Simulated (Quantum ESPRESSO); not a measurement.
# AlP/GaP(110) interfaces: a series in the in-plane cubic lattice constant, part 2 of 10

Wanted: a table for AlP/GaP(110) interfaces against the in-plane cubic lattice constant, and what can be fitted to it.

Quantum ESPRESSO 7.5; plane-wave DFT, LDA, GBRV ultrasoft pseudopotentials.

So far. Step 2 (Relaxing cell and ions, 5.332 Å):  The last row is no step: it is a fresh SCF in the final cell with a new plane-wave basis, -0 meV from the row before.

The structure was built from a prototype and need not be the compound's stable phase.

**3. Self-consistent run, 5.332 Å**

A bulk run at that cell gives the reference energy and levels.

m0.first.bulk.in

```
&control
  prefix = 'm0.first.bulk'
  outdir = './out'
  pseudo_dir = './pseudo'
  calculation = 'scf'
  tprnfor = .true.
/
&system
  ibrav = 0
  nat = 4
  ntyp = 2
  ecutwfc = 40
  ecutrho = 200
  occupations = 'smearing'
  smearing = 'fd'
  degauss = 0.002
  nbnd = 12
/
&electrons
  conv_thr = 1e-09
  mixing_beta = 0.4
  electron_maxstep = 120
/
ATOMIC_SPECIES
  Al  26.9815  al_lda_v1.uspp.F.UPF
  P   30.9738  p_lda_v1.5.uspp.F.UPF
CELL_PARAMETERS angstrom
  5.33200000000000 0.00000000000000 0.00000000000000
  0.00000000000000 3.77029335700000 0.00000000000000
  0.00000000000000 0.00000000000000 3.90077918600000
ATOMIC_POSITIONS crystal
  Al  -0.002862653300 0.000000000000 0.000000000000
  P   0.252862665600 0.500000000000 0.000000000000
  Al  0.497137339900 0.500000000000 0.500000000000
  P   0.752862647800 0.000000000000 0.500000000000
K_POINTS automatic
  6 8 8 0 0 0
```

On the command line:

```console
$ OMP_NUM_THREADS=1 mpirun -n 4 pw.x -nk 4 -in m0.first.bulk.in > m0.first.bulk.out
```

The log of the run:

```text
[banner, memory and clock lines left out]
Program PWSCF v.7.5 starts
[citation notice left out]

[...]
Message from routine setup:
[...]
bravais-lattice index     =            0
     lattice parameter (alat)  =      10.0760  a.u.
     unit-cell volume          =     529.1920 (a.u.)^3
     number of atoms/cell      =            4
     number of atomic types    =            2
     number of electrons       =        16.00
     number of Kohn-Sham states=           12
     kinetic-energy cutoff     =      40.0000  Ry
     charge density cutoff     =     200.0000  Ry
     scf convergence threshold =      1.0E-09
     mixing beta               =       0.4000
     number of iterations used =            8  plain     mixing
     Exchange-correlation=  SLA  PZ   NOGX NOGC
                           (   1   1   0   0   0   0   0)

[...]
PseudoPot. # 1 for Al read from file:
     ./pseudo/al_lda_v1.uspp.F.UPF
     Pseudo is Ultrasoft + core correction, Zval =  3.0
     Generated by new atomic code, or converted to UPF format
     Using radial grid of  893 points,  3 beta functions with:
                l(1) =   0
                l(2) =   1
                l(3) =   2
     Q(r) pseudized with  8 coefficients,  rinner =    0.900   0.900   0.900
                                                       0.900   0.900

     PseudoPot. # 2 for P  read from file:
     ./pseudo/p_lda_v1.5.uspp.F.UPF
     Pseudo is Ultrasoft + core correction, Zval =  5.0
     Generated by new atomic code, or converted to UPF format
     Using radial grid of  903 points,  6 beta functions with:
                l(1) =   0
                l(2) =   0
                l(3) =   1
                l(4) =   1
                l(5) =   2
                l(6) =   2
     Q(r) pseudized with  8 coefficients,  rinner =    1.300   1.300   1.300
                                                       1.300   1.300

     atomic species   valence    mass     pseudopotential
     Al                3.00    26.98150     Al( 1.00)
     P                 5.00    30.97380     P ( 1.00)

      4 Sym. Ops. (no inversion) found

[...]
number of k points=   100  Fermi-Dirac smearing, width (Ry)=  0.0020

     Number of k-points >= 100: set verbosity='high' to print them.

     Dense  grid:    25221 G-vectors     FFT dimensions: (  45,  36,  36)

     Smooth grid:    18049 G-vectors     FFT dimensions: (  45,  30,  30)

     Initial potential from superposition of free atoms

     starting charge      15.9953, renormalised to      16.0000
     Starting wfcs are   16 randomized atomic wfcs

     per-process dynamical memory:    32.0 Mb

     Self-consistent Calculation

     iteration #  1     ecut=    40.00 Ry     beta= 0.40
     Davidson diagonalization with overlap
     ethr =  1.00E-02,  avg # of iterations =  3.6

     total energy              =     -44.57097566 Ry
     estimated scf accuracy    <       0.18901443 Ry

     iteration #  2     ecut=    40.00 Ry     beta= 0.40
[...]
total energy              =     -44.58234453 Ry
     estimated scf accuracy    <       0.02682523 Ry

     iteration #  3     ecut=    40.00 Ry     beta= 0.40
[...]
total energy              =     -44.58410514 Ry
     estimated scf accuracy    <       0.00377937 Ry

     iteration #  4     ecut=    40.00 Ry     beta= 0.40
[...]
total energy              =     -44.58441278 Ry
     estimated scf accuracy    <       0.00003493 Ry

     iteration #  5     ecut=    40.00 Ry     beta= 0.40
[...]
total energy              =     -44.58447179 Ry
     estimated scf accuracy    <       0.00000689 Ry

     iteration #  6     ecut=    40.00 Ry     beta= 0.40
[...]
total energy              =     -44.58447294 Ry
     estimated scf accuracy    <       0.00000058 Ry

     iteration #  7     ecut=    40.00 Ry     beta= 0.40
[...]
total energy              =     -44.58447317 Ry
     estimated scf accuracy    <       0.00000017 Ry

     iteration #  8     ecut=    40.00 Ry     beta= 0.40
[...]
total energy              =     -44.58447320 Ry
     estimated scf accuracy    <          6.7E-09 Ry

     iteration #  9     ecut=    40.00 Ry     beta= 0.40
[...]
End of self-consistent calculation

     Number of k-points >= 100: set verbosity='high' to print the bands.

     the Fermi energy is     5.9477 ev

!    total energy              =     -44.58447321 Ry
     estimated scf accuracy    <          8.3E-10 Ry
     smearing contrib. (-TS)   =      -0.00000000 Ry
     internal energy E=F+TS    =     -44.58447321 Ry

     The total energy is F=E-TS. E is the sum of the following terms:
     one-electron contribution =       7.58906103 Ry
     hartree contribution      =       3.57883326 Ry
     xc contribution           =     -20.43399448 Ry
     ewald contribution        =     -35.31837301 Ry

     convergence has been achieved in   9 iterations

     Forces acting on atoms (cartesian axes, Ry/au):

     atom    1 type  1   force =     0.00001581    0.00000000    0.00000000
     atom    2 type  2   force =    -0.00001302    0.00000000    0.00000000
     atom    3 type  1   force =     0.00000705    0.00000000    0.00000000
     atom    4 type  2   force =    -0.00000983    0.00000000    0.00000000

     Total force =     0.000024     Total SCF correction =     0.000014
     SCF correction compared to forces is large: reduce conv_thr to get better values

[...]
```

The job ended after 13 s (4 MPI ranks of Arm Neoverse V1, shared host; peak memory 0.33 GiB).

Read from the output:

| Quantity | Value |
| --- | --- |
| free energy | -606.6027 eV |
| Fermi energy | 5.948 eV |
| valence top, on the run's zero | 5.321 eV |
| conduction bottom, on the run's zero | 6.437 eV |
| gap by band count | 1.116 eV |

**4. Electrostatic potential, 5.332 Å**

plot_num = 11 writes the bare and Hartree potential, from which vacuum levels or, in a crystal, the mean potential are read.

m0.first.bulk.pot.in

```
&inputpp
  prefix = 'm0.first.bulk'
  outdir = './out'
  filplot = 'm0.first.bulk.pot.dat'
  plot_num = 11
/
```

On the command line:

```console
$ OMP_NUM_THREADS=1 mpirun -n 4 pp.x -in m0.first.bulk.pot.in > m0.first.bulk.pot.out
```

The log of the run:

```text
[banner, memory and clock lines left out]
Program POST-PROC v.7.5 starts

          URL

     ./out/m0.first.bulk.save/

     IMPORTANT: XC functional enforced from input :
     Exchange-correlation= PZ
                           (   1   1   0   0   0   0   0)
     Any further DFT definition will be discarded
     Please, verify this is what you really want

     Calling punch_plot, plot_num =  11
     Writing data to file  m0.first.bulk.pot.dat
     Message from routine chdens:
     namelist plot not found or invalid, exiting
```

Wall time 0.8 s (4 MPI ranks); peak memory 0.09 GiB; 2.8 s of CPU time.

Electrostatic potential energy of an electron; zero at the highest filled level of the SCF mesh. Table of potential energy, planar mean by z:

z (Å), potential energy, planar mean (eV) and a bar from the least value:
```
     0.00      -9.54 
     0.11      -9.19 #
     0.22      -8.19 ####
     0.33      -6.70 #########
     0.43      -4.92 ##############
     0.54      -3.14 ###################
     0.65      -1.60 ########################
     0.76      -0.50 ###########################
     0.87       0.14 #############################
     0.98       0.35 ##############################
     1.08       0.14 #############################
     1.19      -0.50 ###########################
     1.30      -1.60 ########################
     1.41      -3.14 ###################
     1.52      -4.92 ##############
     1.63      -6.70 #########
     1.73      -8.19 ####
     1.84      -9.19 #
     1.95      -9.54 
     2.06      -9.19 #
     2.17      -8.19 ####
     2.28      -6.70 #########
     2.38      -4.92 ##############
     2.49      -3.14 ###################
     2.60      -1.60 ########################
     2.71      -0.50 ###########################
     2.82       0.14 #############################
     2.93       0.35 ##############################
     3.03       0.14 #############################
     3.14      -0.50 ###########################
     3.25      -1.60 ########################
     3.36      -3.14 ###################
     3.47      -4.92 ##############
     3.58      -6.70 #########
     3.68      -8.19 ####
     3.79      -9.19 #
```

[end of part 2 of 10]

[Logs are printed without paths, hosts, clocks, repeated set-up lines and the standing remarks that a program may print on its own settings, such as how far it seeks lower states.]

[Hosts, paths, dates, database ids (printed as entryN), source tags and the programs' standing remarks are cut or masked in the printed files.]

[Maps of the electrostatic potential energy from the unnamed code leave out the sawtooth potential of an applied field or a dipole correction, so their vacuum need not be flat; planar profiles and work functions include it.]
